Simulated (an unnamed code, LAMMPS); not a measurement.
# Glassy 53P2O5-24SrO-24Li2O (mol %) (83 atoms) under strain, part 3 of 4

Aim: relax glassy 53P2O5-24SrO-24Li2O (mol %) (83 atoms), then change its volume and shape to read moduli from the stress.

unnamed code; Kohn-Sham DFT, PBE, PAW (set soft_2), plane waves.

The cell: 18 P, 4 Sr, 8 Li and 53 O. The quench rate of 20 K/ps is many orders above laboratory rates. The starting topology of bonds comes from the classical model. The Brillouin zone is sampled at Γ only.

So far. Step 5 (Volume -3 %): The relaxation converged after 9 steps, 0.374 eV below its start, with a largest force component of 0.038 eV/Å. Step 5 (Volume -3 %): Volume -3 %: the energy stands 0.0918 eV above that of the reference, at a pressure of 0.808 GPa.

## Step 6: Volume +3 %

The relaxed cell is scaled to another volume.

File input.yaml:

```yaml
crystal:
  lattice:
    - [11.15394, 0.38344, -0.9077]
    - [0.38344, 10.44124, -0.04674]
    - [-0.9077, -0.04674, 10.41612]
  atoms:
    [... the 83 atom lines of step 4 ...]
kpoints:
  mp_grid: { grid: [1, 1, 1] }
hamiltonian:
  xc: pbe
scf:
  occupations: { method: fixed }
output:
  forces: true
  eigenvalues: true
  stress: true
relax:
  f_tol: 0.05
  max_steps: 70
```

On the command line:

```console
> dft run input.yaml --threads 4 --pin off --max-ram 8192MiB --backend cpu --events-out ev --progress --plain --runs-dir out
```

Numbers of over 12 decimals in the logs are rounded to 6 here.

The program printed:

```text
[...]
Crystal: 83 atoms, lattice volume = 1202.945 Å³
Basis set: ecut = 420 eV, 23549 PW (Γ), exchange–correlation on 150×144×144 points (8 copies of the dense FFT grid, shifted against one another)
Bands: 319, of which v1, the nominal top of the filled ones, is band 236 counted from 1 (235 counted from 0)
Symmetry: 1 space group operations
[...]
k-points: 1
[...]
SCF iter   1: F=—  HF=-59548.475292 eV  |F-HF|=—  |Δ(HF+E_count)|=         —  Δρ=2.40e-3  dr2=9.10e-2  ethr=1.77e-3  ⟨swp⟩=7.0  Hψ=1356  notcnv=0  defer=81
[...]
SCF iter   5: F=—  HF=-59548.485081 eV  |F-HF|=—  |Δ(HF+E_count)|=   5.40e-5  Δρ=1.30e-4  dr2=1.73e-4  ethr=1.52e-7  ⟨swp⟩=3.0  Hψ=448  notcnv=0  defer=81
SCF iter   6: F=-59548.485076 eV  HF=-59548.485073 eV  |F-HF|=2.94e-6  |Δ(HF+E_count)|=   7.75e-6  Δρ=3.78e-5  dr2=1.46e-5  ethr=1.32e-8  ⟨swp⟩=26.0  Hψ=2927  notcnv=0
SCF 1 converged in 6 iterations: F = -59548.485076 eV  dr2 = 1.46e-5
[...]
relax step   1: F+E_penalty+E_count = -59548.48507623 eV  Δ(F+E_penalty+E_count) = +0.000e0 eV  max|allowed force component| = 7.817e-1 eV/Å  Δτ_max = 0.0000 Å  (6 SCF iters, dr2 threshold 6.25e-5 eV, accepted)
[...]
relax step   2: F+E_penalty+E_count = -59548.70253295 eV  Δ(F+E_penalty+E_count) = -2.175e-1 eV  max|allowed force component| = 4.075e-1 eV/Å  Δτ_max = 0.0531 Å  (6 SCF iters, dr2 threshold 3.82e-5 eV, accepted)
[...]
relax step   3: F+E_penalty+E_count = -59548.80350145 eV  Δ(F+E_penalty+E_count) = -1.010e-1 eV  max|allowed force component| = 1.584e-1 eV/Å  Δτ_max = 0.0454 Å  (6 SCF iters, dr2 threshold 1.04e-5 eV, accepted)
relax step   4: F+E_penalty+E_count = -59548.81545739 eV  Δ(F+E_penalty+E_count) = -1.196e-2 eV  max|allowed force component| = 9.589e-2 eV/Å  Δτ_max = 0.0387 Å  (6 SCF iters, dr2 threshold 3.79e-6 eV, accepted)
relax step   5: F+E_penalty+E_count = -59548.72516107 eV  Δ(F+E_penalty+E_count) = +9.030e-2 eV  max|allowed force component| = 5.235e-1 eV/Å  Δτ_max = 0.1351 Å  (10 SCF iters, rejected (line search))
relax step   6: F+E_penalty+E_count = -59548.83083732 eV  Δ(F+E_penalty+E_count) = -1.538e-2 eV  max|allowed force component| = 8.297e-2 eV/Å  Δτ_max = 0.0619 Å  (10 SCF iters, accepted)
relax step   7: F+E_penalty+E_count = -59548.83431908 eV  Δ(F+E_penalty+E_count) = -3.482e-3 eV  max|allowed force component| = 7.838e-2 eV/Å  Δτ_max = 0.0349 Å  (6 SCF iters, dr2 threshold 2.52e-6 eV, accepted)
relax step   8: F+E_penalty+E_count = -59548.84156059 eV  Δ(F+E_penalty+E_count) = -7.242e-3 eV  max|allowed force component| = 7.223e-2 eV/Å  Δτ_max = 0.0981 Å  (6 SCF iters, dr2 threshold 4.60e-6 eV, accepted)
relax step   9: F+E_penalty+E_count = -59548.85319596 eV  Δ(F+E_penalty+E_count) = -1.164e-2 eV  max|allowed force component| = 1.229e-1 eV/Å  Δτ_max = 0.1938 Å  (7 SCF iters, dr2 threshold 4.43e-6 eV, accepted)
relax step  10: F+E_penalty+E_count = -59548.85718005 eV  Δ(F+E_penalty+E_count) = -3.984e-3 eV  max|allowed force component| = 8.808e-2 eV/Å  Δτ_max = 0.0793 Å  (6 SCF iters, dr2 threshold 1.28e-5 eV, accepted)
relax step  11: F+E_penalty+E_count = -59548.86250773 eV  Δ(F+E_penalty+E_count) = -5.328e-3 eV  max|allowed force component| = 5.791e-2 eV/Å  Δτ_max = 0.0194 Å  (6 SCF iters, dr2 threshold 3.99e-6 eV, accepted)
[...]
relax step  12: F+E_penalty+E_count = -59548.86457387 eV  Δ(F+E_penalty+E_count) = -2.066e-3 eV  max|allowed force component| = 3.725e-2 eV/Å  Δτ_max = 0.0253 Å  (7 SCF iters, accepted)
SCF converged after 7 iterations
Free energy (F): -59548.864574 eV
[...]
Internal energy: -59548.864574 eV  (E = F + TS)
E sigma→0 (E₀):  -59548.864574 eV
Fermi energy:    2.644929 eV
[...]
Σ components = -59548.864574   (vs F -59548.864574, Δ=0.00e0)
--- Forces (eV/Å), atoms counted from 1 ---
  atom   1  P      0.00152679    -0.03051382     0.01094275
  atom   2  P      0.00635446    -0.00062079    -0.01252207
  atom   3  P     -0.00744628     0.01460282     0.00393127
  atom   4  P      0.02017350    -0.00639091     0.00474632
[...]
atom  83  O      0.02305908     0.03449561     0.01922471
  max |Σ_I F_I| component: 6.37e-5 eV/Å
--- Stress (GPa, compression-positive) ---
       -0.748249      -0.076142      -0.214187
       -0.076142      -0.337294       0.038695
       -0.214181       0.038694      -0.527417
  P = ⅓ Tr σ = -0.5377 GPa (-5.377 kbar)
--- Band table (eV) ---
[...]
--- Relaxed structure (12 steps of the walk, 11 accepted, 0 SCFs on fresh bases) ---
  F+E_penalty+E_count = -59548.86457387 eV   max|allowed force component| = 3.725e-2 eV/Å
  atoms:
    - { symbol: P, position: [0.154506, 0.460466, 0.097179] }
    - { symbol: P, position: [0.429897, 0.061008, 0.379896] }
    - { symbol: P, position: [0.043051, 0.958747, 0.565478] }
    - { symbol: P, position: [0.166975, 0.514586, 0.628075] }
[...]
- { symbol: O, position: [0.00457102, 0.706706, 0.330663] }
```

Elapsed: 2.9 min, on 4 threads of Arm Neoverse V1, shared host; peak memory 1.4 GiB; 11 min of CPU time.

The relaxation converged after 12 steps, 0.379 eV below its start, with a largest force component of 0.037 eV/Å.

Volume +3 %: the energy stands 0.0339 eV above that of the reference, at a pressure of -0.538 GPa.

## Step 7: Volume -6 %

The relaxed cell is scaled to another volume.

Input and log are left out; they have the form of those shown for this kind of step.

Wall time 3.2 min (4 threads of Arm Neoverse V1, shared host); peak memory 1.3 GiB.

The relaxation converged after 15 steps, 1.61 eV below its start, with a largest force component of 0.043 eV/Å.

Volume -6 %: the energy stands 0.345 eV above that of the reference, at a pressure of 1.65 GPa.

## Step 8: Volume +6 %

The relaxed cell is scaled to another volume.

Input and log are left out; they have the form of those shown for this kind of step.

It took 3.9 min on 4 threads of Arm Neoverse V1, shared host; peak memory 1.4 GiB; 15 min of CPU time.

The relaxation converged after 16 steps, 1.37 eV below its start, with a largest force component of 0.048 eV/Å.

Volume +6 %: the energy stands 0.209 eV above that of the reference, at a pressure of -1.05 GPa.

## Step 9: Volume -10 %

The relaxed cell is scaled to another volume.

Input and log are left out; they have the form of those shown for this kind of step.

Run time: 3.2 min. Hardware: 4 threads of Arm Neoverse V1, shared host; peak memory 1.3 GiB.

The relaxation converged after 14 steps, 4.80 eV below its start, with a largest force component of 0.042 eV/Å.

Volume -10 %: the energy stands 1.06 eV above that of the reference, at a pressure of 3.46 GPa.

## Step 10: Stretched by 1 % along x

The relaxed cell is strained along x alone, which gives the stiffness along x and its coupling to y and z.

input.yaml, the sections that differ from step 6:

```yaml
crystal:
  lattice:
    - [11.15503, 0.37968, -0.8988]
    - [0.38348, 10.33887, -0.04628]
    - [-0.90779, -0.04628, 10.31399]
  atoms:
    [... the 83 atom lines of step 4 ...]
# kpoints, hamiltonian, scf, output, relax: as in step 6
```

The program printed:

```text
[...]
Crystal: 83 atoms, lattice volume = 1179.587 Å³
Basis set: ecut = 420 eV, 23083 PW (Γ), exchange–correlation on 150×144×144 points (8 copies of the dense FFT grid, shifted against one another)
Bands: 319, of which v1, the nominal top of the filled ones, is band 236 counted from 1 (235 counted from 0)
Symmetry: 1 space group operations
[...]
k-points: 1
[...]
SCF iter   1: F=—  HF=-59548.787370 eV  |F-HF|=—  |Δ(HF+E_count)|=         —  Δρ=2.44e-3  dr2=9.08e-2  ethr=1.77e-3  ⟨swp⟩=7.0  Hψ=1366  notcnv=0  defer=81
[...]
SCF iter   5: F=—  HF=-59548.797889 eV  |F-HF|=—  |Δ(HF+E_count)|=   5.96e-5  Δρ=1.36e-4  dr2=1.86e-4  ethr=1.48e-7  ⟨swp⟩=2.0  Hψ=504  notcnv=0  defer=81
SCF iter   6: F=-59548.797879 eV  HF=-59548.797875 eV  |F-HF|=3.80e-6  |Δ(HF+E_count)|=   1.46e-5  Δρ=3.72e-5  dr2=1.31e-5  ethr=1.32e-8  ⟨swp⟩=26.0  Hψ=2831  notcnv=0
SCF 1 converged in 6 iterations: F = -59548.797879 eV  dr2 = 1.31e-5
[...]
relax step   1: F+E_penalty+E_count = -59548.79787853 eV  Δ(F+E_penalty+E_count) = +0.000e0 eV  max|allowed force component| = 7.178e-1 eV/Å  Δτ_max = 0.0000 Å  (6 SCF iters, dr2 threshold 6.25e-5 eV, accepted)
[...]
relax step   2: F+E_penalty+E_count = -59548.85154026 eV  Δ(F+E_penalty+E_count) = -5.366e-2 eV  max|allowed force component| = 3.664e-1 eV/Å  Δτ_max = 0.0233 Å  (5 SCF iters, dr2 threshold 3.22e-5 eV, accepted)
[...]
relax step   3: F+E_penalty+E_count = -59548.87730977 eV  Δ(F+E_penalty+E_count) = -2.577e-2 eV  max|allowed force component| = 8.875e-2 eV/Å  Δτ_max = 0.0258 Å  (6 SCF iters, dr2 threshold 8.39e-6 eV, accepted)
relax step   4: F+E_penalty+E_count = -59548.86487760 eV  Δ(F+E_penalty+E_count) = +1.243e-2 eV  max|allowed force component| = 1.427e-1 eV/Å  Δτ_max = 0.0567 Å  (9 SCF iters, rejected (line search))
relax step   5: F+E_penalty+E_count = -59548.88187595 eV  Δ(F+E_penalty+E_count) = -4.566e-3 eV  max|allowed force component| = 6.390e-2 eV/Å  Δτ_max = 0.0240 Å  (9 SCF iters, accepted)
[...]
relax step   6: F+E_penalty+E_count = -59548.88285434 eV  Δ(F+E_penalty+E_count) = -9.784e-4 eV  max|allowed force component| = 3.336e-2 eV/Å  Δτ_max = 0.0069 Å  (7 SCF iters, accepted)
SCF converged after 7 iterations
Free energy (F): -59548.882854 eV
[...]
Internal energy: -59548.882854 eV  (E = F + TS)
E sigma→0 (E₀):  -59548.882854 eV
Fermi energy:    2.865306 eV
[...]
Σ components = -59548.882854   (vs F -59548.882854, Δ=0.00e0)
--- Forces (eV/Å), atoms counted from 1 ---
  atom   1  P      0.02260691    -0.00332689    -0.00086085
  atom   2  P      0.01813484     0.00114755    -0.02561346
  atom   3  P      0.01411058     0.00417174     0.02542983
  atom   4  P      0.01175444     0.00667079     0.00773955
[...]
atom  83  O      0.00529755     0.00952891     0.00133657
  max |Σ_I F_I| component: 6.89e-5 eV/Å
--- Stress (GPa, compression-positive) ---
       -0.555640       0.024958      -0.066326
        0.024960      -0.169177      -0.022223
       -0.066322      -0.022226      -0.135986
  P = ⅓ Tr σ = -0.2869 GPa (-2.869 kbar)
--- Band table (eV) ---
[...]
--- Relaxed structure (6 steps of the walk, 5 accepted, 0 SCFs on fresh bases) ---
  F+E_penalty+E_count = -59548.88285434 eV   max|allowed force component| = 3.336e-2 eV/Å
  atoms:
    - { symbol: P, position: [0.152202, 0.459775, 0.092651] }
    - { symbol: P, position: [0.436744, 0.058492, 0.374670] }
    - { symbol: P, position: [0.043719, 0.964580, 0.562311] }
    - { symbol: P, position: [0.166263, 0.515310, 0.630678] }
[...]
- { symbol: O, position: [0.0012695, 0.703569, 0.328739] }
```

Wall time 89 s (4 threads); peak memory 1.4 GiB; 5.6 min of CPU time.

The relaxation converged after 6 steps, 0.0850 eV below its start, with a largest force component of 0.033 eV/Å.

Stretched by 1 % along x: the energy stands 0.0157 eV above that of the reference, at a pressure of -0.287 GPa.

## Step 11: Compressed by 1 % along x

The relaxed cell is strained along x alone, which gives the stiffness along x and its coupling to y and z.

input.yaml, the sections that differ from step 10:

```yaml
crystal:
  lattice:
    - [10.93413, 0.37968, -0.8988]
    - [0.37588, 10.33887, -0.04628]
    - [-0.88981, -0.04628, 10.31399]
  atoms:
    [... the 83 atom lines of step 4 ...]
# kpoints, hamiltonian, scf, output, relax: as in step 10
```

The program printed:

```text
[...]
Crystal: 83 atoms, lattice volume = 1156.228 Å³
Basis set: ecut = 420 eV, 22609 PW (Γ), exchange–correlation on 150×144×144 points (8 copies of the dense FFT grid, shifted against one another)
Bands: 319, of which v1, the nominal top of the filled ones, is band 236 counted from 1 (235 counted from 0)
Symmetry: 1 space group operations
[...]
k-points: 1
[...]
SCF iter   1: F=—  HF=-59548.778712 eV  |F-HF|=—  |Δ(HF+E_count)|=         —  Δρ=2.45e-3  dr2=8.81e-2  ethr=1.77e-3  ⟨swp⟩=8.0  Hψ=1372  notcnv=0  defer=81
[...]
SCF iter   5: F=—  HF=-59548.791237 eV  |F-HF|=—  |Δ(HF+E_count)|=   2.61e-5  Δρ=1.22e-4  dr2=1.43e-4  ethr=1.23e-7  ⟨swp⟩=3.0  Hψ=498  notcnv=0  defer=81
SCF iter   6: F=-59548.791231 eV  HF=-59548.791229 eV  |F-HF|=1.92e-6  |Δ(HF+E_count)|=   7.66e-6  Δρ=3.49e-5  dr2=1.17e-5  ethr=1.32e-8  ⟨swp⟩=22.0  Hψ=2799  notcnv=0
SCF 1 converged in 6 iterations: F = -59548.791231 eV  dr2 = 1.17e-5
[...]
relax step   1: F+E_penalty+E_count = -59548.79123077 eV  Δ(F+E_penalty+E_count) = +0.000e0 eV  max|allowed force component| = 7.946e-1 eV/Å  Δτ_max = 0.0000 Å  (6 SCF iters, dr2 threshold 6.25e-5 eV, accepted)
[...]
relax step   2: F+E_penalty+E_count = -59548.84411507 eV  Δ(F+E_penalty+E_count) = -5.288e-2 eV  max|allowed force component| = 3.914e-1 eV/Å  Δτ_max = 0.0203 Å  (5 SCF iters, dr2 threshold 3.95e-5 eV, accepted)
[...]
relax step   3: F+E_penalty+E_count = -59548.86876053 eV  Δ(F+E_penalty+E_count) = -2.465e-2 eV  max|allowed force component| = 6.902e-2 eV/Å  Δτ_max = 0.0227 Å  (6 SCF iters, dr2 threshold 9.57e-6 eV, accepted)
relax step   4: F+E_penalty+E_count = -59548.87136506 eV  Δ(F+E_penalty+E_count) = -2.605e-3 eV  max|allowed force component| = 5.138e-2 eV/Å  Δτ_max = 0.0114 Å  (7 SCF iters, accepted)
relax step   5: F+E_penalty+E_count = -59548.86888481 eV  Δ(F+E_penalty+E_count) = +2.480e-3 eV  max|allowed force component| = 1.641e-1 eV/Å  Δτ_max = 0.0380 Å  (9 SCF iters, rejected (line search))
[...]
relax step   6: F+E_penalty+E_count = -59548.87452716 eV  Δ(F+E_penalty+E_count) = -3.162e-3 eV  max|allowed force component| = 3.074e-2 eV/Å  Δτ_max = 0.0185 Å  (8 SCF iters, accepted)
SCF converged after 8 iterations
Free energy (F): -59548.874527 eV
[...]
Internal energy: -59548.874527 eV  (E = F + TS)
E sigma→0 (E₀):  -59548.874527 eV
Fermi energy:    3.071764 eV
[...]
Σ components = -59548.874527   (vs F -59548.874527, Δ=0.00e0)
--- Forces (eV/Å), atoms counted from 1 ---
  atom   1  P     -0.00921990    -0.02204097     0.00481199
  atom   2  P      0.00123188    -0.01291957     0.00678810
  atom   3  P      0.00179820     0.00701442    -0.01812065
  atom   4  P      0.00507351    -0.00319563     0.00177189
[...]
atom  83  O      0.00812668     0.00577389     0.00980254
  max |Σ_I F_I| component: 6.97e-5 eV/Å
--- Stress (GPa, compression-positive) ---
        0.637732      -0.023874       0.012307
       -0.023872       0.198249       0.003817
        0.012311       0.003813       0.181092
  P = ⅓ Tr σ = 0.3390 GPa (3.390 kbar)
--- Band table (eV) ---
[...]
--- Relaxed structure (6 steps of the walk, 5 accepted, 0 SCFs on fresh bases) ---
  F+E_penalty+E_count = -59548.87452716 eV   max|allowed force component| = 3.074e-2 eV/Å
  atoms:
    - { symbol: P, position: [0.152466, 0.459336, 0.090140] }
    - { symbol: P, position: [0.441563, 0.057909, 0.373329] }
    - { symbol: P, position: [0.042525, 0.966755, 0.559877] }
    - { symbol: P, position: [0.166434, 0.516252, 0.629176] }
[...]
- { symbol: O, position: [0.00101476, 0.703351, 0.327428] }
```

The job ended after 85 s (4 threads; peak memory 1.4 GiB).

The relaxation converged after 6 steps, 0.0833 eV below its start, with a largest force component of 0.031 eV/Å.

Compressed by 1 % along x: the energy stands 0.0240 eV above that of the reference, at a pressure of 0.339 GPa.

[end of part 3 of 4]

[Logs are printed without paths, hosts, clocks, repeated set-up lines and the standing remarks that a program may print on its own settings, such as how far it seeks lower states.]

[Hosts, paths, dates, database ids (printed as entryN), source tags and the programs' standing remarks are cut or masked in the printed files.]
